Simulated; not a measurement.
**What do other settings change for wurtzite SiC, size series (200 atoms)?**

The cell holds 200 atoms: 100 Si and 100 C. Cell: a = 15.380 Å, b = 15.380 Å, c = 10.096 Å, α = 90.0°, β = 90.0°, γ = 120.0°. It derives from SiC (wurtzite), repeated 5×5×2. Wurtzite SiC (a = 3.076 Å, c = 5.048 Å), 5 x 5 x 2 conventional cells; every coordinate displaced by a Gaussian of 0.08 Å.

Geometry: as in the input.

Reference run: Kohn-Sham DFT, PBE, PAW (set soft_2), plane waves, cutoff 420 eV, Γ point, fixed occupations.

* r.m.s. force component: 2.455 eV/Å
* pressure: 9.444 GPa
* gap (highest filled to lowest empty level): 1.65 eV
* SCF cycles: 8
* time: 42 s on 4 threads of Intel Xeon Platinum 8252C at 3.80GHz (Skylake/Cascade Lake), shared host

**Question.** The same geometry is run again with each of these changes. How far do the results move, and how long does each run take?
- functional PBEsol
- functional LDA
- k-mesh 2×2×2
- cutoff 300 eV
- own harder PAW set (820 eV)
- support functions low
- support functions medium
- functional PBE0
- scf.initial_density.chi_scale = 0.0 and scf.mixing.preconditioner = "kerker_dos"

Differences are against the plane-wave reference (Kohn-Sham DFT, PBE, PAW (set soft_2), plane waves), whose r.m.s. force component is 2.46 eV/Å. Energies are set beside the reference only for runs with its functional, potentials and electron count. The program adds a Pulay correction for the finite basis to its stress, so pressure follows the cutoff otherwise than in a code without one. Times are for 4 threads of Intel Xeon Platinum 8252C at 3.80GHz (Skylake/Cascade Lake), shared host. The reference's time includes ELF and grids, which some other runs skip.

```csv
run,"Δ force, r.m.s. (meV/Å)",share of r.m.s. force (%),Δ energy (meV/atom),Δ pressure (GPa),Δ gap (eV),cycles,time,host memory (GiB)
reference,-,-,-,-,-,8,42 s,3.4
functional PBEsol,18.7,0.762,-,-3.45,-0.102,8,38 s,3.4
functional LDA,63.7,2.60,-,-7.72,-0.0772,8,36 s,3.2
k-mesh 2×2×2,34.3,1.40,-8.07,-0.123,-0.149,8,6.2 min,11
cutoff 300 eV,31.3,1.27,73.1,0.249,0.0044,8,22 s,2.3
own harder PAW set (820 eV),5.64,0.230,-,-0.0365,0.0025,11,94 s,7.7
support functions low,0.632,0.0258,-1.79,-0.0021,-1.0e-4,9,2.5 min,4.2
support functions medium,0.632,0.0258,-1.79,-0.0021,-1.0e-4,9,2.5 min,4.2
functional PBE0,118,4.80,-,-4.86,1.56,22,12 min,11
scf.initial_density.chi_scale = 0.0 and scf.mixing.preconditioner = "kerker_dos",0.021,8.0e-4,0,0,0,14,44 s,3.4
```

Among the changes of functional, dispersion, potentials or spin set against this reference, functional PBE0 moves the forces most, by 118 meV/Å r.m.s. (4.8 %). Among numerical settings the force difference runs from 0.021 meV/Å (scf.initial_density.chi_scale = 0.0 and scf.mixing.preconditioner = "kerker_dos") to 34 meV/Å (k-mesh 2×2×2). The tighter setting k-mesh 2×2×2 moves forces by 1.4 %, so the reference isn't converged in that respect. At 200 atoms the fastest of the runs at a preset level, support functions low, takes roughly 3.5 times the time of plane waves (whose run also made extra analyses, so the like-for-like ratio is larger), in 9 SCF cycles against 8. Differences between support functions and plane waves include what basis error the plane-wave run still has. The gap changes by +1.56 eV with PBE0. 

[Logs are printed without paths, hosts, clocks, repeated set-up lines and the standing remarks that a program may print on its own settings, such as how far it seeks lower states.]

[Hosts, paths, dates, database ids (printed as entryN), source tags and the programs' standing remarks are cut or masked in the printed files.]
